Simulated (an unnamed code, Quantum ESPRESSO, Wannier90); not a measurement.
# straight Ti chain, spacing 2.30 Å: Wannier functions and conductance, part 2 of 5

Wanted: localised orbitals and the quantum conductance of this wire: straight Ti chain, spacing 2.30 Å.

Quantum ESPRESSO 7.5 and Wannier90 3.1.0; plane-wave DFT, PBE, GBRV ultrasoft pseudopotentials; cross-check by the unnamed code with PAW datasets.

So far. Step 2 (Self-consistent run): The run needed 13 iterations to bring the estimated error under 1e-07 Ry.

## Step 4: Neighbour list from wannier90 -pp

Level of this step: maximally localised Wannier functions and ballistic conductance; plane-wave DFT, PBE, GBRV ultrasoft pseudopotentials (Wannier90).

The .win file sets projections and windows: states in the frozen window are kept exactly, the outer window gives room to disentangle.

Contents of wan.win:

```
num_wann = 9
num_bands = 21
num_iter = 200
num_print_cycles = 20
conv_tol = 1e-8
conv_window = 5
guiding_centres = true
dis_num_iter = 1500
dis_conv_tol = 1e-8
dis_win_min = -12.3730
dis_win_max = 7.6270
dis_froz_max = 0.1270
search_shells = 120
fermi_energy = -1.3730

transport = true
transport_mode = bulk
one_dim_axis = z
dist_cutoff = 18.3
dist_cutoff_mode = one_dim
tran_win_min = -4.0
tran_win_max = 2.0
tran_energy_step = 0.02

bands_plot = true
bands_num_points = 96
begin kpoint_path
G 0.0 0.0 0.0 Z 0.0 0.0 0.5
end kpoint_path

begin projections
Ti:s;p;d
end projections

begin unit_cell_cart
ang
  8.0000000000 0.0000000000 0.0000000000
  0.0000000000 8.0000000000 0.0000000000
  0.0000000000 0.0000000000 2.3000000000
end unit_cell_cart

begin atoms_frac
  Ti 0.0000000000 0.0000000000 0.0000000000
end atoms_frac

mp_grid = 1 1 16
begin kpoints
  0.0 0.0 0.0000000000
  0.0 0.0 0.0625000000
  0.0 0.0 0.1250000000
  0.0 0.0 0.1875000000
  0.0 0.0 0.2500000000
  0.0 0.0 0.3125000000
  0.0 0.0 0.3750000000
  0.0 0.0 0.4375000000
  0.0 0.0 0.5000000000
  0.0 0.0 0.5625000000
  0.0 0.0 0.6250000000
  0.0 0.0 0.6875000000
  0.0 0.0 0.7500000000
  0.0 0.0 0.8125000000
  0.0 0.0 0.8750000000
  0.0 0.0 0.9375000000
end kpoints
```

Launch:

```bash
> OMP_NUM_THREADS=1 wannier90.x -pp wan > wan.pp.log
```

The log of the run:

```text
+---------------------------------------------------+
             |                                                   |
             |                   WANNIER90                       |
             |                                                   |
             +---------------------------------------------------+
             |                                                   |
             |        Welcome to the Maximally-Localized         |
             |        Generalized Wannier Functions code         |
             |                             |
             |                                                   |
             |                                                   |
             |  Wannier90 Developer Group:                       |
             |    Giovanni Pizzi    (EPFL)                       |
             |    Valerio Vitale    (Cambridge)                  |
             |    David Vanderbilt  (Rutgers University)         |
             |    Nicola Marzari    (EPFL)                       |
             |    Ivo Souza         (Universidad del Pais Vasco) |
             |    Arash A. Mostofi  (Imperial College London)    |
             |    Jonathan R. Yates (University of Oxford)       |
             |                                                   |
             |  For the full list of Wannier90 3.x authors,      |
             |  please check the code documentation and the      |
             |  README on the GitHub page of the code            |
             |                                                   |
             |                                                   |
             |  Please cite                                      |
             |                                                   |
             |  [ref] "Wannier90 as a community code:            |
             |        new features and applications",            |
             |        G. Pizzi et al., J. Phys. Cond. Matt. 32,  |
             |        165902 (2020).                             |
             |            |
             |                                                   |
             |  in any publications arising from the use of      |
             |  this code. For the method please cite            |
             |                                                   |
             |  [ref] "Maximally Localized Generalised Wannier   |
             |         Functions for Composite Energy Bands"     |
             |         N. Marzari and D. Vanderbilt              |
             |         Phys. Rev. B 56 12847 (1997)              |
             |                                                   |
             |  [ref] "Maximally Localized Wannier Functions     |
             |         for Entangled Energy Bands"               |
             |         I. Souza, N. Marzari and D. Vanderbilt    |
             |         Phys. Rev. B 65 035109 (2001)             |
             |                                                   |
             |                                                   |
             | Copyright (c) 1996-2020                           |
             |        The Wannier90 Developer Group and          |
             |        individual contributors                    |
             |                                                   |
             |      Release: 3.1.0        5th March    2020      |
             |                                                   |
             | This program is free software; you can            |
             | redistribute it and/or modify it under the terms  |
             | of the GNU General Public License as published by |
             | the Free Software Foundation; either version 2 of |
             | the License, or (at your option) any later version|
             |                                                   |
             | This program is distributed in the hope that it   |
             | will be useful, but WITHOUT ANY WARRANTY; without |
             | even the implied warranty of MERCHANTABILITY or   |
             | FITNESS FOR A PARTICULAR PURPOSE. See the GNU     |
             | General Public License for more details.          |
             |                                                   |
             | You should have received a copy of the GNU General|
             | Public License along with this program; if not,   |
             | write to the Free Software Foundation, Inc.,      |
             | 675 Mass Ave, Cambridge, MA 02139, USA.           |
             |                                                   |
             +---------------------------------------------------+
[date or host left out]
             +---------------------------------------------------+

 ******************************************************************************
 * -> Using CODATA 2006 constant values                                       *
 *    (                      *
 * -> Using Bohr value from CODATA                                            *
 ******************************************************************************

 Running in serial (with parallel executable)

                                    ------
                                    SYSTEM
                                    ------

                              Lattice Vectors (Ang)
                    a_1     8.000000   0.000000   0.000000
                    a_2     0.000000   8.000000   0.000000
                    a_3     0.000000   0.000000   2.300000

                   Unit Cell Volume:     147.20000  (Ang^3)

                        Reciprocal-Space Vectors (Ang^-1)
                    b_1     0.785398   0.000000   0.000000
                    b_2     0.000000   0.785398   0.000000
                    b_3     0.000000   0.000000   2.731820

 *----------------------------------------------------------------------------*
 |   Site       Fractional Coordinate          Cartesian Coordinate (Ang)     |
 +----------------------------------------------------------------------------+
 | Ti   1   0.00000   0.00000   0.00000   |    0.00000   0.00000   0.00000    |
 *----------------------------------------------------------------------------*
                                ------------
                                K-POINT GRID
                                ------------

             Grid size =  1 x  1 x 16      Total points =   16

 *---------------------------------- MAIN ------------------------------------*
 |  Number of Wannier Functions               :                 9             |
 |  Number of Objective Wannier Functions     :                 9             |
[...]
|  Write on-site energies <0n|H|0n> to file  :                 F             |
 |  Use guiding centre to control phases      :                 T             |
 |  Use phases for initial projections        :                 F             |
 |  Iterations before starting guiding centres:                 0             |
 |  Iterations between using guiding centres  :                 1             |
 *----------------------------------------------------------------------------*
 *------------------------------- DISENTANGLE --------------------------------*
 |  Using band disentanglement                :                 T             |
 |  Total number of iterations                :              1500             |
 |  Mixing ratio                              :             0.500             |
 |  Convergence tolerence                     :         1.000E-08             |
 |  Convergence window                        :                 3             |
 *----------------------------------------------------------------------------*
 *-------------------------------- PLOTTING ----------------------------------*
 |  Plotting interpolated bandstructure       :                 T             |
 |   Number of K-path sections                :                 1             |
 |   Divisions along first K-path section     :                96             |
 |   Output format                            :           gnuplot             |
 |   Output mode                              :               s-k             |
 *----------------------------------------------------------------------------*
 |   K-space path sections:                                                   |
 |    From: G       0.000  0.000  0.000     To: Z       0.000  0.000  0.500   |
 *----------------------------------------------------------------------------*
 *------------------------------- TRANSPORT ----------------------------------*
 |  Transport mode                            :              bulk             |
 |   Hamiltonian from external files          :                 F             |
 |   System extended in                       :                 z             |
 |   Centre of the unit cell to which WF are translated (fract. coords):      |
 |                                       0.000000,    0.000000,    0.000000   |
 |  Fermi energy (eV)                         :            -1.373             |
 *----------------------------------------------------------------------------*

 *---------------------------------- K-MESH ----------------------------------*
 +----------------------------------------------------------------------------+
 |                    Distance to Nearest-Neighbour Shells                    |
 |                    ------------------------------------                    |
 |          Shell             Distance (Ang^-1)          Multiplicity         |
 |          -----             -----------------          ------------         |
 |             1                   0.170739                      2            |
 |             2                   0.341477                      2            |
 |             3                   0.512216                      2            |
 |             4                   0.682955                      2            |
 |             5                   0.785398                      4            |
 |             6                   0.803742                      8            |
 |             7                   0.853694                      2            |
 |             8                   0.856421                      8            |
 |             9                   0.937665                      8            |
 |            10                   1.024432                      2            |
 |            11                   1.040806                      8            |
 |            12                   1.110721                      4            |
 |            13                   1.123767                      8            |
 |            14                   1.160019                      8            |
 |            15                   1.162027                      8            |
 |            16                   1.195171                      2            |
[...]
|           113                   2.902558                      2            |
 |           114                   2.908979                      8            |
 |           115                   2.909781                      8            |
 |           116                   2.912985                     16            |
 |           117                   2.920581                     16            |
 |           118                   2.948990                      8            |
 |           119                   2.957676                     16            |
 |           120                   2.966140                     16            |
 +----------------------------------------------------------------------------+
 | The b-vectors are chosen automatically                                     |
 | The following shells are used:   1,  5                                     |
 +----------------------------------------------------------------------------+
 |                        Shell   # Nearest-Neighbours                        |
 |                        -----   --------------------                        |
 |                          1               2                                 |
 |                          5               4                                 |
 +----------------------------------------------------------------------------+
 | Completeness relation is fully satisfied [Eq. (B1), PRB 56, 12847 (1997)]  |
 +----------------------------------------------------------------------------+
 |                  b_k Vectors (Ang^-1) and Weights (Ang^2)                  |
 |                  ----------------------------------------                  |
 |            No.         b_k(x)      b_k(y)      b_k(z)        w_b           |
 |            ---        --------------------------------     --------        |
 |             1         0.000000    0.000000    0.170739    17.151650        |
 |             2         0.000000    0.000000   -0.170739    17.151650        |
 |             3         0.785398    0.000000    0.000000     0.810569        |
 |             4         0.000000    0.785398    0.000000     0.810569        |
 |             5         0.000000   -0.785398    0.000000     0.810569        |
 |             6        -0.785398    0.000000    0.000000     0.810569        |
 +----------------------------------------------------------------------------+
 |                           b_k Directions (Ang^-1)                          |
 |                           -----------------------                          |
 |            No.           x           y           z                         |
 |            ---        --------------------------------                     |
 |             1         0.000000    0.000000    0.170739                     |
 |             2         0.785398    0.000000    0.000000                     |
 |             3         0.000000    0.785398    0.000000                     |
 +----------------------------------------------------------------------------+

 *============================================================================*

 Starting a new Wannier90 calculation ...

 Exiting... wan.nnkp written.
```

## Step 5: Overlaps and projections

pw2wannier90.x computes the overlaps between neighbouring k-points and the projections.

Contents of wan.p2w.in:

```
&inputpp
  prefix = 'nscf'
  outdir = './out'
  seedname = 'wan'
  write_mmn = .true.
  write_amn = .true.
  write_unk = .false.
/
```

Launch:

```bash
> OMP_NUM_THREADS=1 mpirun -n 2 pw2wannier90.x -in wan.p2w.in > wan.p2w.out
```

The log of the run:

```text
[banner, memory and clock lines left out]
Program PW2WANNIER v.7.5 starts

          URL

     Reading nscf_save data

     ./out/nscf.save/

     IMPORTANT: XC functional enforced from input :
     Exchange-correlation= PBE
                           (   1   4   3   4   0   0   0)
     Any further DFT definition will be discarded
     Please, verify this is what you really want

     Check: negative core charge=   -0.000006

     negative rho (up, down):  1.642E-03 0.000E+00
     Reading collected, re-writing distributed wavefunctions

      Spin CASE ( default = unpolarized )

  Wannier mode is: standalone

  -----------------
  *** Reading nnkp
  -----------------

  Checking info from wannier.nnkp file

  - Real lattice is ok
  - Reciprocal lattice is ok
  - K-points are ok
  - Number of wannier functions is ok (  9)
  - All guiding functions are given

  Projections:
    0.000000    0.000000    0.000000  0  1  1    1.000000
    0.000000    0.000000    0.000000  1  1  1    1.000000
    0.000000    0.000000    0.000000  1  2  1    1.000000
    0.000000    0.000000    0.000000  1  3  1    1.000000
    0.000000    0.000000    0.000000  2  1  1    1.000000
    0.000000    0.000000    0.000000  2  2  1    1.000000
    0.000000    0.000000    0.000000  2  3  1    1.000000
    0.000000    0.000000    0.000000  2  4  1    1.000000
    0.000000    0.000000    0.000000  2  5  1    1.000000

  Reading data about k-point neighbours

  All neighbours are found

  Opening pp-files

  *** Compute  A projections

  Number of local k points =       16
       1       2       3       4       5       6       7       8       9      10
      11      12      13      14      15      16
  AMN calculated

  ---------------
  *** Compute  M
  ---------------

  Number of local k points =       16
       1       2       3       4       5       6       7       8       9      10
      11      12      13      14      15      16
  MMN calculated

  *** Orbital terms are not computed

  *** SHC terms are not computed

  ----------------
  *** Write bands
  ----------------

  *** Plot info is not printed

  *** Parity info is not printed

  ------------
  *** Stop pp
  ------------

     Internal routines:
```

[end of part 2 of 5]

[Logs are printed without paths, hosts, clocks, repeated set-up lines and the standing remarks that a program may print on its own settings, such as how far it seeks lower states.]

[Hosts, paths, dates, database ids (printed as entryN), source tags and the programs' standing remarks are cut or masked in the printed files.]

[Maps of the electrostatic potential energy from the unnamed code leave out the sawtooth potential of an applied field or a dipole correction, so their vacuum need not be flat; planar profiles and work functions include it.]
